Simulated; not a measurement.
# 1T-PtSe2 4 layers, AA: dipole of the cell against applied field, fitted and tested on a withheld row

System: 1T-PtSe2 4 layers, AA, 8 Se and 4 Pt in the cell. Cell as run: a = 3.754, b = 3.754, c = 35.230 Å, angles 90.0, 90.0, 120.0°, 12 atoms. From the study “4-layer 1T-PtSe2 (AA) in a perpendicular field”.

Method: plane-wave DFT, PBE-D3(BJ), built-in PAW (set soft_1); response to a field along the normal, atoms held; PAW set soft_1. The program's warnings: xc potential rough in thin density. There is no gap over 0.03 eV, with or without the field. The main runs have no spin polarisation; a magnetic state could lie lower and would change these results. Spin-orbit coupling is left out, which matters for the bands of elements this heavy.

The table, with one value held back:

```tsv
applied field (V/Å)	dipole of the cell (e·Å)
-0.1	-0.1299
0	0.0000
0.1	?
0.2	0.2598
0.3	0.3897
```

**Question.** What dipole of the cell should the row at applied field = 0.1 V/Å hold? Fit a suitable law to the other rows.

**Law.** In a weak field the induced dipole is proportional to the field, so the points should lie on a straight line whose intercept is the permanent dipole. In symbols, p = c0 + c1 F, with dipole of the cell in e·Å.

**Fit.** Least squares on 4 rows: the means are 0.1 for F and 0.1299 for the value; the sums about the means are Sxx = 0.1 and Sxy = 0.1299. So c1 = Sxy/Sxx = 1.299 and c0 = 0.1299 − c1 × 0.1 = 0.

```tsv
applied field (V/Å)	computed	fit	computed − fit
-0.1	-0.1299	-0.12990	0.00000
0	0.0000	0.00000	0.00000
0.2	0.2598	0.25980	0.00000
0.3	0.3897	0.38970	0.00000
```

The slope, 1.3 e Å²/V, is the response of the cell; times 14.40 eV Å it is a polarisability volume α of 18.7 Å³. Over the cell's area of 12.21 Å², 4πα/A = 19.3 Å, which in a slab model is d (1 − 1/ε).

**Prediction.** At applied field = 0.1 V/Å the law predicts 0.12990 e·Å. The computed value is 0.1299 e·Å, within one unit of its last digit of the prediction. The row lies between fitted rows, so this is an interpolation. The miss is of the size of the rounding of the printed values.

Wall times in the study that this comes from, which may hold more runs than are used here (PBE-D3(BJ), PtSe2, 12 atoms, k-mesh 12×12×1, cutoff 420 eV), all on 4 threads of AMD EPYC 7R13 (Zen 3), shared host:

| run | runs | wall time |
| --- | --- | --- |
| SCF, bands and DOS | 1 | 63 s |
| SCF and bands | 4 | 62 to 64 s each |

[Logs are printed without paths, hosts, clocks, repeated set-up lines and the standing remarks that a program may print on its own settings, such as how far it seeks lower states.]

[Hosts, paths, dates, database ids (printed as entryN), source tags and the programs' standing remarks are cut or masked in the printed files.]

[Maps of the electrostatic potential energy from the program leave out the sawtooth potential of an applied field or a dipole correction, so their vacuum need not be flat; planar profiles and work functions include it.]
